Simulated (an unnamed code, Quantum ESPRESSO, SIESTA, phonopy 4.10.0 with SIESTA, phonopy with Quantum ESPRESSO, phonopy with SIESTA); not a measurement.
# RbSrH2I (P4/mmm): what a setting does to phonons from forces, part 2 of 2

Which setting is enough for the force constants of RbSrH2I (P4/mmm)?

Quantum ESPRESSO 7.5; DFT PBEsol, plane waves, GBRV ultrasoft pseudopotentials (first level; the others are named where they enter).

So far, highest optical zone-centre mode (no LO-TO term) (cm⁻¹): step 5 (from forces to phonons, Quantum ESPRESSO PBEsol (own cell)) 891; step 7 (from forces to phonons, k mesh 8×8×5) 1213; step 10 (from forces to phonons, k mesh 2×2×1) 1194; step 13 (from forces to phonons, k mesh 3×3×2) 1211; step 16 (force constants by phonopy, k mesh 4×4×3) 1214.

The structure was built from a prototype and need not be the compound's stable phase.

### Step 18. Displaced cells, k mesh 6×6×4

forces.py reads:

```python
import os
import numpy as np
from ase.io import read, write
from ase.units import Rydberg
from ase.calculators.siesta import Siesta
from ase.calculators.siesta.parameters import Species
from glob import glob

def calculator(label):
    return Siesta(label='siesta', directory=label, command='mpirun -n 4 siesta < PREFIX.fdf > PREFIX.out', xc='PBEsol', basis_set='DZ',
                  energy_shift=0.002 * Rydberg, mesh_cutoff=800 * Rydberg, spin='non-polarized', pseudo_path=os.path.abspath('pseudo'), symlink_pseudos=True,
                  species=[Species(symbol=e, basis_set='DZ', pseudopotential=e + '.psml') for e in ['Rb', 'Sr', 'H', 'I']],
                  fdf_arguments={'kgrid.MonkhorstPack': ['6 0 0 0.0', '0 6 0 0.0', '0 0 4 0.0'], 'SCF.DM.Tolerance': 1e-6, 'MaxSCFIterations': 200, 'SCF.MustConverge': True,
                                 'ElectronicTemperature': '0.01 eV', 'SCF.Mixer.Weight': 0.2, 'SCF.Mixer.History': 8, 'Diag.ParallelOverK': True,
                                 'Grid.CellSampling': ['0.5 0.5 0.0', '0.5 0.0 0.5', '0.0 0.5 0.5']})

forces = []
for name in sorted(glob('POSCAR-*')):
    atoms = read(name, format='vasp')
    atoms.calc = calculator(name.replace('POSCAR', 'disp'))
    forces.append(atoms.get_forces())
    print(name, 'energy', round(atoms.get_potential_energy(), 6), 'eV  largest force', round(float(abs(forces[-1]).max()), 5), 'eV/A', flush=True)
np.save('forces.npy', np.array(forces))
```

POSCAR reads:

```
Rb Sr H  I 
 1.0000000000000000
     4.9220199999999998    0.0000000000000000    0.0000000000000000
     0.0000000000000000    4.9220199999999998    0.0000000000000000
     0.0000000000000000    0.0000000000000000    6.5117870999999985
 Rb  Sr  H   I  
   1   1   2   1
Direct
  0.0000000000000000  0.0000000000000000  0.0000000000000000
  0.5000000000000000  0.5000000000000000  0.4999999999999999
  0.5000000000000000  0.0000000000000000  0.4999999999999999
  0.0000000000000000  0.5000000000000000  0.4999999999999999
  0.5000000000000000  0.5000000000000000  0.0000000000000000
```

displace.py reads:

```python
import phonopy
from phonopy.interface.calculator import read_crystal_structure, write_supercells_with_displacements

cell, info = read_crystal_structure('POSCAR', interface_mode='vasp')
ph = phonopy.Phonopy(cell, supercell_matrix=[1, 1, 1], primitive_matrix='P')
ph.generate_displacements(distance=0.02)
write_supercells_with_displacements('vasp', ph.supercell, ph.supercells_with_displacements)
ph.save('phonopy_disp.yaml')
print(len(ph.supercells_with_displacements), 'displaced supercells of', len(ph.supercell), 'atoms')
```

Started as:

```
> python displace.py
> python forces.py
```

The largest force components lie between 0.035 and 0.14 eV/Å.

### Step 19. From forces to phonons, k mesh 6×6×4

phonons.py reads:

```python
import numpy as np
import phonopy

ph = phonopy.load('phonopy_disp.yaml', produce_fc=False, is_nac=False)
f = np.load('forces.npy')
ph.forces = f - f.mean(axis=1, keepdims=True)
ph.produce_force_constants()
ph.symmetrize_force_constants()
ph.run_qpoints([[0, 0, 0]])
print('THz', np.round(ph.qpoints.frequencies[0], 3))
ph.set_irreps([0, 0, 0], degeneracy_tolerance=0.05)
ph.show_irreps()
```

Started as:

```
> python phonons.py
```

The highest optical mode goes from 891 cm⁻¹ in the first run to 1213 cm⁻¹ in the same cell.

### Step 20. The two compared: Quantum ESPRESSO PBEsol GBRV ultrasoft 40 (own cell) and SIESTA PBEsol DZ, k 6x6x4

Numbers from this step:

```
root-mean-square difference : 139.7 cm⁻¹
largest difference          : 321.8 cm⁻¹
```

Mode numbers are those of the first run; the acoustic modes at Γ are left out. Frequencies side by side, by row:

```csv
q (reciprocal lattice),mode,Quantum ESPRESSO PBEsol GBRV ultrasoft 40 (own cell) (cm⁻¹),"SIESTA PBEsol DZ, k 6x6x4 (cm⁻¹)"
0 0 0,1,-151.9,-238.1
0 0 0,2,-90.76,-95.75
0 0 0,6,21.69,15.55
0 0 0,7,21.69,15.55
0 0 0,8,103.6,117.7
0 0 0,9,103.6,117.7
0 0 0,10,133.6,180.2
0 0 0,11,286.8,369.5
0 0 0,12,323.5,369.5
0 0 0,13,323.5,413.2
0 0 0,14,891.5,1213
0 0 0,15,891.5,1213
```

The largest difference on the solved modes is 321.8 cm⁻¹, 36 % of the first level's highest frequency, between 891 and 1213 cm⁻¹ as paired by rank.

### Step 21. All levels side by side

Results are set side by side.

Optical modes at the zone centre, no LO-TO term. Levels:

```csv
level,volume (Å³/atom),highest (cm⁻¹),median (cm⁻¹),lowest optical (cm⁻¹),imaginary modes
Quantum ESPRESSO PBEsol GBRV ultrasoft 40 (own cell),31.55,891.5,118.6,-151.9,2
"SIESTA PBEsol DZ, k 8x8x5",31.55,1213,149,-235,2
"SIESTA PBEsol DZ, k 2x2x1",31.55,1194,143.7,-215.2,4
"SIESTA PBEsol DZ, k 3x3x2",31.55,1211,149.1,-230.9,2
"SIESTA PBEsol DZ, k 4x4x3",31.55,1214,148.9,-233.8,2
"SIESTA PBEsol DZ, k 6x6x4",31.55,1213,149,-238.1,2
```

The highest mode spans 891.5 to 1213.7 cm⁻¹ over the rows.

### Step 22. Results

| Property | Result |
| --- | --- |
| space group after relaxation | P4/mmm |
| highest and lowest optical mode, Quantum ESPRESSO PBEsol GBRV ultrasoft 40 (own cell) | 892 and -152 cm⁻¹ |
| highest and lowest optical mode, SIESTA PBEsol DZ, k 8x8x5 | 1213 and -235 cm⁻¹ |
| highest and lowest optical mode, SIESTA PBEsol DZ, k 2x2x1 | 1194 and -215 cm⁻¹ |
| highest and lowest optical mode, SIESTA PBEsol DZ, k 3x3x2 | 1211 and -231 cm⁻¹ |
| highest and lowest optical mode, SIESTA PBEsol DZ, k 4x4x3 | 1214 and -234 cm⁻¹ |
| highest and lowest optical mode, SIESTA PBEsol DZ, k 6x6x4 | 1213 and -238 cm⁻¹ |
| highest optical zone-centre mode (no LO-TO term) (first level) | 891.5 cm⁻¹ |

What this shows: Beside k 8x8x5, k 3x3x2, k 4x4x3 and k 6x6x4 hold all modes within the tolerance of 9 cm⁻¹, while k 2x2x1 moves one by 94.1 cm⁻¹. Against the plane-wave reference k 8x8x5 misses by 16 % of its highest frequency (root mean square), an offset that the series doesn't resolve (program, basis, potentials). With Quantum ESPRESSO PBEsol the optical modes of RbSrH2I at the zone centre run from 152i to 891 cm⁻¹, so the structure is a saddle point at this level. Without the LO-TO term the highest polar mode is the transverse one. Every level has imaginary modes at the zone centre, so this structure is a saddle point. All members share one cell. These are harmonic frequencies at zero temperature: anharmonic shifts and linewidths and thermal expansion are left out. Spin-orbit coupling is left out, which can matter for the heavy elements here. The unnamed code's run uses PAW files made for PBE under another functional. The structure is a hypothetical one, built on a prototype.

[Host names and launcher messages were left out of these logs when they were recorded.]

[Logs are printed without paths, hosts, clocks, repeated set-up lines and the standing remarks that a program may print on its own settings, such as how far it seeks lower states.]

[Hosts, paths, dates, database ids (printed as entryN), source tags and the programs' standing remarks are cut or masked in the printed files.]
